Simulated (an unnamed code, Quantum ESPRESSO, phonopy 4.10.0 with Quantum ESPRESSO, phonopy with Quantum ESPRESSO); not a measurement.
## BaMo (Pm-3m): what a setting does to phonons from forces

Which setting is enough for the force constants of BaMo (Pm-3m)?

Main program and level: Quantum ESPRESSO 7.5; DFT PBE, plane waves, GBRV ultrasoft pseudopotentials (first level).

The structure was built from a prototype and need not be the compound's stable phase.

### 1. The starting structure

The structure is cubic, space group Pm-3m (No. 221). The conventional cell has a = 4.211 Å, b = 4.211 Å, c = 4.211 Å, α = 90.00°, β = 90.00°, γ = 90.00°. Ba has 8 Mo at 3.65 Å nearest. Nearest to Mo lie 8 Ba at 3.65 Å. Farther neighbours are not listed.

Structure file:

```cif
data_structure
_symmetry_space_group_name_H-M 'P 1'
_symmetry_Int_Tables_number 1
_cell_length_a 4.2110
_cell_length_b 4.2110
_cell_length_c 4.2110
_cell_angle_alpha 90.000
_cell_angle_beta 90.000
_cell_angle_gamma 90.000
_cell_volume 74.67
loop_
_atom_site_label
_atom_site_type_symbol
_atom_site_fract_x
_atom_site_fract_y
_atom_site_fract_z
_atom_site_occupancy
Ba1 Ba 0.00000 0.00000 0.00000 1
Mo2 Mo 0.50000 0.50000 0.50000 1
```

### 2. A probe with smearing

A cheap run with smearing and empty bands tells whether the crystal has a gap, which sets the smearing width and the k meshes later on.

This step: DFT PBE, scalar-relativistic, plane waves, PAW; PAW set soft_1 (unnamed code).

input.yaml reads:

```yaml
crystal:
  lattice:
    - [4.21096906, 0.0, 0.0]
    - [0.0, 4.21096906, 0.0]
    - [0.0, 0.0, 4.21096906]
  atoms:
    - { symbol: Ba, position: [0.0, 0.0, 0.0] }
    - { symbol: Mo, position: [0.5, 0.5, 0.5] }
kpoints:
  mp_grid: { grid: [4, 4, 4] }
hamiltonian:
  xc: pbe
  pseudopotentials: { kind: paw, paw: { folder: soft_1 } }
scf:
  occupations: { method: gaussian, width: 0.1 }
output:
  forces: true
  stress: true
  eigenvalues: true
```

Command:

```console
dft run input.yaml --threads 4 --pin off --max-ram 9216MiB --backend cpu --events-out ev --progress --plain --runs-dir out
```

Numbers of over 12 decimals in the logs are rounded to 6 here.

The program printed:

```text
Engine: dft, aarch64-unknown-linux-gnu
Pseudopotentials: kind: paw
Pseudopotential: Ba, paw, valence charge 10, recommended cutoff 420 eV (normal), soft_1/Ba.paw
Pseudopotential: Mo, paw, valence charge 14, recommended cutoff 420 eV (normal), soft_1/Mo.paw
Functional definition: PBE
  parameter kappa = 0.804
  parameter beta = 0.066725
  exchange = pbe_x(kappa = kappa, mu = beta*pi^2/3)
  correlation = pbe_c(beta = beta)
Crystal: 2 atoms, lattice volume = 74.670 Å³
Basis set: ecut = 420 eV, 1419 PW (Γ), exchange–correlation on 60×60×60 points (8 copies of the dense FFT grid, shifted against one another)
Bands: 16, of which v1, the nominal top of the filled ones, is band 12 counted from 1 (11 counted from 0)
Symmetry: 48 space group operations
Space group: Pm-3m (ITA 221), of the structure as read, at distance tolerance 4.2e-5 Å
k-points: 10 of 64
[...]
E_aug_tail   = 0.000047  (compensation charges beyond the density's cutoff)
  E_ewald      = -1819.857264
  E_smearing   = -0.060863  (= −TS)
  E_closure    = -0.000000  (closes the sum)
  Σ components = -10901.543455   (vs F -10901.543455, Δ=0.00e0)
--- Forces (eV/Å), atoms counted from 1 ---
  atom   1  Ba    -0.00000000     0.00000000    -0.00000000
  atom   2  Mo     0.00000000    -0.00000000    -0.00000000
  max |Σ_I F_I| component: 2.24e-29 eV/Å
--- Stress (GPa, compression-positive) ---
       -6.837248       0.000000       0.000000
       -0.000000      -6.837248      -0.000000
        0.000000      -0.000000      -6.837248
  P = ⅓ Tr σ = -6.8372 GPa (-68.372 kbar)
--- Band table (eV; the first three rows and the last of 10) ---
  k-point 0: bands = [... 8 lower, 5.1961, 7.2223, 7.2223, 8.6815, 8.6815, 8.6815, 11.5822, 11.5822]
  k-point 1: bands = [... 8 lower, 5.9899, 7.4798, 7.6586, 8.6285, 8.6285, 8.7614, 10.9976, 11.1562]
  k-point 2: bands = [... 8 lower, 7.4163, 7.8252, 7.8448, 8.5988, 8.5988, 8.8465, 9.5960, 10.3560]
  k-point 9: bands = [... 8 lower, 8.3334, 8.3334, 8.3334, 8.7320, 8.7320, 8.7320, 9.3642, 9.3642]
[key lines of the parts left out:]
SCF converged after 10 iterations
Free energy (F): -10901.543455 eV
Fermi energy:    8.396489 eV
```

Wall time 0.59 s (4 threads of Arm Neoverse V1, shared host); peak memory 0.33 GiB; 1.8 s of CPU time.

Numbers from this step:

```
pressure          : -6.837 GPa
volume per atom   : 37.34 Å³
gap on the k-mesh : 0 eV
```

No gap opens on this mesh, so smearing is kept; the start stands at -6.8 GPa.

### 3. Relaxing the cell, Quantum ESPRESSO PBE

A level has its own equilibrium cell, which is sought here. Plane waves with GBRV ultrasoft potentials: the basis doesn't move with the atoms and converges with the cutoff.

This step: DFT PBE, plane waves, GBRV ultrasoft pseudopotentials (Quantum ESPRESSO 7.5).

relax.py reads:

```python
import os
import numpy as np
from ase.io import read, write
from ase.calculators.espresso import Espresso, EspressoProfile
from ase.constraints import FixSymmetry
from ase.optimize import BFGS
from ase.filters import FrechetCellFilter

def calculator(label):
    return Espresso(profile=EspressoProfile(command='mpirun -n 4 pw.x -nk 4', pseudo_dir=os.path.abspath('pseudo')), directory=label,
                    pseudopotentials={'Ba': 'Ba.upf', 'Mo': 'Mo.upf'}, kpts=(10, 10, 10),
                    input_data=dict(ecutwfc=54.0, ecutrho=324.0, occupations='smearing', smearing='fd', degauss=0.00735, conv_thr=1e-10,
                                    mixing_beta=0.7, electron_maxstep=200, tprnfor=True, tstress=True, disk_io='none'))

atoms = read('POSCAR')
atoms.set_constraint(FixSymmetry(atoms, symprec=1e-3))
atoms.calc = calculator('relax')
opt = BFGS(FrechetCellFilter(atoms), trajectory='relax.traj')
if not opt.run(fmax=0.002, steps=80):
    raise RuntimeError('relaxation not converged')
print('cell', atoms.cell.cellpar().round(4), 'volume per atom', round(atoms.get_volume() / len(atoms), 4))
```

POSCAR reads:

```
Ba Mo
 1.0000000000000000
     4.2109690600000000    0.0000000000000000    0.0000000000000000
     0.0000000000000000    4.2109690600000000    0.0000000000000000
     0.0000000000000000    0.0000000000000000    4.2109690600000000
 Ba  Mo 
   1   1
Direct
  0.0000000000000000  0.0000000000000000  0.0000000000000000
  0.5000000000000000  0.5000000000000000  0.5000000000000000
```

Command:

```console
python relax.py
```

The program printed:

```text
[clock times left out]
Step          Energy          fmax
BFGS:    0    -2847.847728        1.491532
BFGS:    1    -2847.939525        1.395808
BFGS:    2    -2848.433553        0.132031
BFGS:    3    -2848.435490        0.057900
BFGS:    4    -2848.436167        0.001324
cell [ 3.7426  3.7426  3.7426 90.     90.     90.    ] volume per atom 26.2111
```

Step by step:

| step | energy less that of the first step (eV) | volume (Å³) |
| --- | --- | --- |
| 1 | 0.0000 | 74.67 |
| 2 | -0.0918 | 72.32 |
| 3 | -0.5858 | 53.58 |
| 4 | -0.5878 | 51.92 |
| 5 | -0.5884 | 52.42 |

| conventional cell, symmetrised | before | after | change |
| --- | --- | --- | --- |
| a (Å) | 4.211 | 3.743 | -11.1 % |
| b (Å) | 4.211 | 3.743 | -11.1 % |
| c (Å) | 4.211 | 3.743 | -11.1 % |
| volume (Å³/atom) | 37.34 | 26.21 | -29.8 % |

Final coordinates:

```
CELL_PARAMETERS angstrom
3.74258 0.00000 0.00000
0.00000 3.74258 0.00000
0.00000 0.00000 3.74258
ATOMIC_POSITIONS crystal
Ba 0.00000 0.00000 0.00000
Mo 0.50000 0.50000 0.50000
```

Numbers from this step:

```
volume per atom : 26.21 Å³
```

The cutoff is raised for this step, since the stress converges more slowly than the forces and a low one would shrink the cell.

### 4. Forces on displaced atoms, k mesh 13×13×13

At the zone centre all cells move alike, so single atoms of the unit cell are moved, by 0.02 Å along the few directions that symmetry leaves unlike.

forces.py reads:

```python
import os
import numpy as np
from ase.io import read, write
from ase.calculators.espresso import Espresso, EspressoProfile
from glob import glob

def calculator(label):
    return Espresso(profile=EspressoProfile(command='mpirun -n 4 pw.x -nk 4', pseudo_dir=os.path.abspath('pseudo')), directory=label,
                    pseudopotentials={'Ba': 'Ba.upf', 'Mo': 'Mo.upf'}, kpts=(13, 13, 13),
                    input_data=dict(ecutwfc=40.0, ecutrho=240.0, occupations='smearing', smearing='fd', degauss=0.00735, conv_thr=1e-10,
                                    mixing_beta=0.7, electron_maxstep=200, tprnfor=True, tstress=False, disk_io='none'))

forces = []
for name in sorted(glob('POSCAR-*')):
    atoms = read(name, format='vasp')
    atoms.calc = calculator(name.replace('POSCAR', 'disp'))
    forces.append(atoms.get_forces())
    print(name, 'energy', round(atoms.get_potential_energy(), 6), 'eV  largest force', round(float(abs(forces[-1]).max()), 5), 'eV/A', flush=True)
np.save('forces.npy', np.array(forces))
```

POSCAR reads:

```
Ba Mo
 1.0000000000000000
     3.7425847999999982    0.0000000000000000    0.0000000000000000
     0.0000000000000000    3.7425847999999982    0.0000000000000000
     0.0000000000000000    0.0000000000000000    3.7425847999999982
 Ba  Mo 
   1   1
Direct
  0.0000000000000000  0.0000000000000000  0.0000000000000000
  0.5000000000000000  0.5000000000000000  0.5000000000000000
```

displace.py reads:

```python
import phonopy
from phonopy.interface.calculator import read_crystal_structure, write_supercells_with_displacements

cell, info = read_crystal_structure('POSCAR', interface_mode='vasp')
ph = phonopy.Phonopy(cell, supercell_matrix=[1, 1, 1], primitive_matrix='P')
ph.generate_displacements(distance=0.02)
write_supercells_with_displacements('vasp', ph.supercell, ph.supercells_with_displacements)
ph.save('phonopy_disp.yaml')
print(len(ph.supercells_with_displacements), 'displaced supercells of', len(ph.supercell), 'atoms')
```

Command:

```console
python displace.py
python forces.py
```

The program printed:

```text
POSCAR-001 energy -2848.418354 eV  largest force 0.06672 eV/A
POSCAR-002 energy -2848.418345 eV  largest force 0.06712 eV/A
```

Hardware: 4 MPI ranks.

The largest force component is 0.067 eV/Å. The forces are taken at 40 Ry, well under the cutoff of the relaxation, so they carry a larger basis error.

### 5. From forces to phonons, k mesh 13×13×13

Forces over shifts give the constants, symmetry fills in the rest, and the drift of the forces is removed so that the acoustic modes vanish at Γ.

phonons.py reads:

```python
import numpy as np
import phonopy

ph = phonopy.load('phonopy_disp.yaml', produce_fc=False, is_nac=False)
f = np.load('forces.npy')
ph.forces = f - f.mean(axis=1, keepdims=True)
ph.produce_force_constants()
ph.symmetrize_force_constants()
ph.run_qpoints([[0, 0, 0]])
print('THz', np.round(ph.qpoints.frequencies[0], 3))
ph.set_irreps([0, 0, 0], degeneracy_tolerance=0.05)
ph.show_irreps()
```

Command:

```console
python phonons.py
```

The program printed:

```text
THz [-0.     0.     0.     3.805  3.805  3.805]

-------------------------------
  Irreducible representations
-------------------------------
q-point: [0. 0. 0.]
Point group: m-3m
Point group at q-point: m-3m

Original rotation matrices:

     1         2         3         4         5         6
 --------  --------  --------  --------  --------  --------
  1  0  0  -1  0  0   0 -1  0   0  1  0  -1  0  0   1  0  0
  0  1  0   0 -1  0   1  0  0  -1  0  0   0 -1  0   0  1  0
  0  0  1   0  0 -1   0  0  1   0  0 -1   0  0  1   0  0 -1

     7         8         9        10        11        12
 --------  --------  --------  --------  --------  --------
  0  1  0   0 -1  0   1  0  0  -1  0  0   0 -1  0   0  1  0
 -1  0  0   1  0  0   0 -1  0   0  1  0  -1  0  0   1  0  0
  0  0  1   0  0 -1   0  0 -1   0  0  1   0  0 -1   0  0  1

    13        14        15        16        17        18
 --------  --------  --------  --------  --------  --------
 -1  0  0   1  0  0   0  1  0   0 -1  0   0  0  1   0  0 -1
  0  1  0   0 -1  0   1  0  0  -1  0  0   1  0  0  -1  0  0
  0  0 -1   0  0  1   0  0 -1   0  0  1   0  1  0   0 -1  0

    19        20        21        22        23        24
 --------  --------  --------  --------  --------  --------
  0  0  1   0  0 -1   0  0  1   0  0 -1   0  0  1   0  0 -1
  0 -1  0   0  1  0  -1  0  0   1  0  0   0  1  0   0 -1  0
  1  0  0  -1  0  0   0 -1  0   0  1  0  -1  0  0   1  0  0

    25        26        27        28        29        30
 --------  --------  --------  --------  --------  --------
  0  0 -1   0  0  1   0  0 -1   0  0  1   0  0 -1   0  0  1
  1  0  0  -1  0  0   0 -1  0   0  1  0  -1  0  0   1  0  0
  0 -1  0   0  1  0  -1  0  0   1  0  0   0  1  0   0 -1  0

    31        32        33        34        35        36
 --------  --------  --------  --------  --------  --------
  0  0 -1   0  0  1   0  1  0   0 -1  0   1  0  0  -1  0  0
[...]
37        38        39        40        41        42
 --------  --------  --------  --------  --------  --------
[...]
43        44        45        46        47        48
 --------  --------  --------  --------  --------  --------
[...]
Transformation matrix:

 1.000  0.000  0.000
 0.000  1.000  0.000
 0.000  0.000  1.000

Rotation matrices after transformation matrix:

     E         i        C4        S4       C4^2       sgh
 --------  --------  --------  --------  --------  --------
[...]
C4        S4       C4^2       sgh       C2        sgd
 --------  --------  --------  --------  --------  --------
[...]
C4^2       sgh       C2        sgd       C3        S6
 --------  --------  --------  --------  --------  --------
[...]
C2        sgd       C3        S6        C4        S4
 --------  --------  --------  --------  --------  --------
[...]
C3        S6        C2        sgd       C3        S6
 --------  --------  --------  --------  --------  --------
[...]
C4        S4        C3        S6        C4        S4
 --------  --------  --------  --------  --------  --------
[...]
0  1  0   0 -1  0   0  0  1   0  0 -1   0  0  1   0  0 -1
  1  0  0  -1  0  0   1  0  0  -1  0  0   0 -1  0   0  1  0

    C3        S6        C2        sgd       C3        S6
 --------  --------  --------  --------  --------  --------
  0 -1  0   0  1  0  -1  0  0   1  0  0   0 -1  0   0  1  0
  0  0  1   0  0 -1   0  0  1   0  0 -1   0  0 -1   0  0  1
 -1  0  0   1  0  0   0  1  0   0 -1  0   1  0  0  -1  0  0

    C2        sgd       C3        S6        C4        S4
 --------  --------  --------  --------  --------  --------
 -1  0  0   1  0  0   0  1  0   0 -1  0   1  0  0  -1  0  0
  0  0 -1   0  0  1   0  0 -1   0  0  1   0  0 -1   0  0  1
  0 -1  0   0  1  0  -1  0  0   1  0  0   0  1  0   0 -1  0

Character table:

  1 (  -0.000): T1u
    ( 3,   0.0) ( 3, 180.0) ( 1,   0.0) ( 1, 180.0) ( 1, 180.0) ( 1,   0.0)
    ( 1,   0.0) ( 1, 180.0) ( 1, 180.0) ( 1,   0.0) ( 1, 180.0) ( 1,   0.0)
    ( 1, 180.0) ( 1,   0.0) ( 1, 180.0) ( 1,   0.0) ( 0,   0.0) ( 0,   0.0)
    ( 1, 180.0) ( 1,   0.0) ( 0,   0.0) ( 0,   0.0) ( 1,   0.0) ( 1, 180.0)
    ( 0,   0.0) ( 0,   0.0) ( 1, 180.0) ( 1,   0.0) ( 0,   0.0) ( 0,   0.0)
    ( 1,   0.0) ( 1, 180.0) ( 0,   0.0) ( 0,   0.0) ( 1,   0.0) ( 1, 180.0)
    ( 0,   0.0) ( 0,   0.0) ( 1, 180.0) ( 1,   0.0) ( 0,   0.0) ( 0,   0.0)
    ( 1, 180.0) ( 1,   0.0) ( 0,   0.0) ( 0,   0.0) ( 1,   0.0) ( 1, 180.0)

  4 (   3.805): T1u
    ( 3,   0.0) ( 3, 180.0) ( 1,   0.0) ( 1, 180.0) ( 1, 180.0) ( 1,   0.0)
    ( 1,   0.0) ( 1, 180.0) ( 1, 180.0) ( 1,   0.0) ( 1, 180.0) ( 1,   0.0)
    ( 1, 180.0) ( 1,   0.0) ( 1, 180.0) ( 1,   0.0) ( 0,   0.0) ( 0,   0.0)
    ( 1, 180.0) ( 1,   0.0) ( 0,   0.0) ( 0,   0.0) ( 1,   0.0) ( 1, 180.0)
    ( 0,   0.0) ( 0,   0.0) ( 1, 180.0) ( 1,   0.0) ( 0,   0.0) ( 0,   0.0)
    ( 1,   0.0) ( 1, 180.0) ( 0,   0.0) ( 0,   0.0) ( 1,   0.0) ( 1, 180.0)
    ( 0,   0.0) ( 0,   0.0) ( 1, 180.0) ( 1,   0.0) ( 0,   0.0) ( 0,   0.0)
    ( 1, 180.0) ( 1,   0.0) ( 0,   0.0) ( 0,   0.0) ( 1,   0.0) ( 1, 180.0)
```

Worked out from the results:

| Item | Value |
| --- | --- |
| highest optical zone-centre mode (no LO-TO term) | 126.9 cm⁻¹ |
| lowest optical zone-centre mode | 126.9 cm⁻¹ |

No LO-TO term; unit eigenvectors of the mass-weighted matrix. Modes at Γ, with each element's share of the kinetic energy:

| mode | frequency (cm⁻¹) | symmetry | Ba % | Mo % |
| --- | --- | --- | --- | --- |
| 1 | 0.0 | T1u | 59 | 41 |
| 2 | 0.0 | T1u | 59 | 41 |
| 3 | 0.0 | T1u | 59 | 41 |
| 4 | 126.9 | T1u | 41 | 59 |
| 5 | 126.9 | T1u | 41 | 59 |
| 6 | 126.9 | T1u | 41 | 59 |

Displacements in mode 4 (126.9 cm⁻¹), the largest set to 1:
```
Ba1  0.00  0.00 -0.70
Mo2  0.00  0.00  1.00
```

The lowest optical mode at Γ lies at 127 cm⁻¹.

### 6. Forces on displaced atoms, k mesh 4×4×4

Forces are sums over the zone, so the k mesh is scanned at a fixed cell.

forces.py: that of step 4 with these lines changed.

```diff
@@ -8,3 +8,3 @@
     return Espresso(profile=EspressoProfile(command='mpirun -n 4 pw.x -nk 4', pseudo_dir=os.path.abspath('pseudo')), directory=label,
-                    pseudopotentials={'Ba': 'Ba.upf', 'Mo': 'Mo.upf'}, kpts=(13, 13, 13),
+                    pseudopotentials={'Ba': 'Ba.upf', 'Mo': 'Mo.upf'}, kpts=(4, 4, 4),
                     input_data=dict(ecutwfc=40.0, ecutrho=240.0, occupations='smearing', smearing='fd', degauss=0.00735, conv_thr=1e-10,
```

POSCAR is that of step 4.

displace.py is that of step 4.

Command:

```console
python displace.py
python forces.py
```

The program printed:

```text
POSCAR-001 energy -2848.481244 eV  largest force 0.08477 eV/A
POSCAR-002 energy -2848.481236 eV  largest force 0.08515 eV/A
```

The largest force component is 0.085 eV/Å.

### 7. From forces to phonons, k mesh 4×4×4

phonons.py is that of step 5.

Command:

```console
python phonons.py
```

The program printed:

```text
THz [-0.    -0.    -0.     4.287  4.287  4.287]

-------------------------------
  Irreducible representations
-------------------------------
q-point: [0. 0. 0.]
Point group: m-3m
Point group at q-point: m-3m

Original rotation matrices:

     1         2         3         4         5         6
 --------  --------  --------  --------  --------  --------
  1  0  0  -1  0  0   0 -1  0   0  1  0  -1  0  0   1  0  0
  0  1  0   0 -1  0   1  0  0  -1  0  0   0 -1  0   0  1  0
  0  0  1   0  0 -1   0  0  1   0  0 -1   0  0  1   0  0 -1

     7         8         9        10        11        12
 --------  --------  --------  --------  --------  --------
[...]
13        14        15        16        17        18
 --------  --------  --------  --------  --------  --------
[...]
37        38        39        40        41        42
[...]
43        44        45        46        47        48
[...]
Transformation matrix:

 1.000  0.000  0.000
 0.000  1.000  0.000
 0.000  0.000  1.000

[...]
C4        S4       C4^2       sgh       C2        sgd
[...]
C4^2       sgh       C2        sgd       C3        S6
[...]
C2        sgd       C3        S6        C4        S4
[...]
C3        S6        C2        sgd       C3        S6
[...]
C4        S4        C3        S6        C4        S4
[...]
C3        S6        C2        sgd       C3        S6
 --------  --------  --------  --------  --------  --------
[...]
C2        sgd       C3        S6        C4        S4
 --------  --------  --------  --------  --------  --------
[...]
0  0 -1   0  0  1   0  0 -1   0  0  1   0  0 -1   0  0  1
  0 -1  0   0  1  0  -1  0  0   1  0  0   0  1  0   0 -1  0

Character table:

  1 (  -0.000): T1u
    ( 3,   0.0) ( 3, 180.0) ( 1,   0.0) ( 1, 180.0) ( 1, 180.0) ( 1,   0.0)
    ( 1,   0.0) ( 1, 180.0) ( 1, 180.0) ( 1,   0.0) ( 1, 180.0) ( 1,   0.0)
    ( 1, 180.0) ( 1,   0.0) ( 1, 180.0) ( 1,   0.0) ( 0,   0.0) ( 0,   0.0)
[...]
4 (   4.287): T1u
[...]
( 0,   0.0) ( 0,   0.0) ( 1, 180.0) ( 1,   0.0) ( 0,   0.0) ( 0,   0.0)
    ( 1, 180.0) ( 1,   0.0) ( 0,   0.0) ( 0,   0.0) ( 1,   0.0) ( 1, 180.0)
```

The highest optical mode goes from 127 cm⁻¹ in the first run to 143 cm⁻¹ in the same cell.

### 8. Side by side: Quantum ESPRESSO PBE GBRV ultrasoft 40 (own cell), k 13x13x13 and Quantum ESPRESSO PBE GBRV ultrasoft 40, k 4x4x4

Both runs label their modes, so like is set beside like.

Worked out from the results:

- root-mean-square difference: 16.09 cm⁻¹
- largest difference: 16.09 cm⁻¹

Optical modes, paired by symmetry label. Frequencies side by side, by row:

| q (reciprocal lattice) | mode | Quantum ESPRESSO PBE GBRV ultrasoft 40 (own cell), k 13x13x13 (cm⁻¹) | Quantum ESPRESSO PBE GBRV ultrasoft 40, k 4x4x4 (cm⁻¹) |
| --- | --- | --- | --- |
| 0 0 0 | 4 | 126.9 | 143 |
| 0 0 0 | 5 | 126.9 | 143 |
| 0 0 0 | 6 | 126.9 | 143 |

The largest difference on the solved modes is 16.1 cm⁻¹, 13 % of the first level's highest frequency, on a mode that goes from 127 to 143 cm⁻¹.

### 9. Forces on displaced atoms, k mesh 6×6×6

forces.py: that of step 6 with these lines changed.

```diff
@@ -8,3 +8,3 @@
     return Espresso(profile=EspressoProfile(command='mpirun -n 4 pw.x -nk 4', pseudo_dir=os.path.abspath('pseudo')), directory=label,
-                    pseudopotentials={'Ba': 'Ba.upf', 'Mo': 'Mo.upf'}, kpts=(4, 4, 4),
+                    pseudopotentials={'Ba': 'Ba.upf', 'Mo': 'Mo.upf'}, kpts=(6, 6, 6),
                     input_data=dict(ecutwfc=40.0, ecutrho=240.0, occupations='smearing', smearing='fd', degauss=0.00735, conv_thr=1e-10,
```

POSCAR is that of step 6.

displace.py is that of step 6.

Command:

```console
python displace.py
python forces.py
```

The program printed:

```text
POSCAR-001 energy -2848.408472 eV  largest force 0.06227 eV/A
POSCAR-002 energy -2848.408462 eV  largest force 0.06267 eV/A
```

The largest force component is 0.063 eV/Å.

(Part 1 of 2 ends here.)

[Host names and launcher messages were left out of these logs when they were recorded.]

[Logs are printed without paths, hosts, clocks, repeated set-up lines and the standing remarks that a program may print on its own settings, such as how far it seeks lower states.]

[Hosts, paths, dates, database ids (printed as entryN), source tags and the programs' standing remarks are cut or masked in the printed files.]
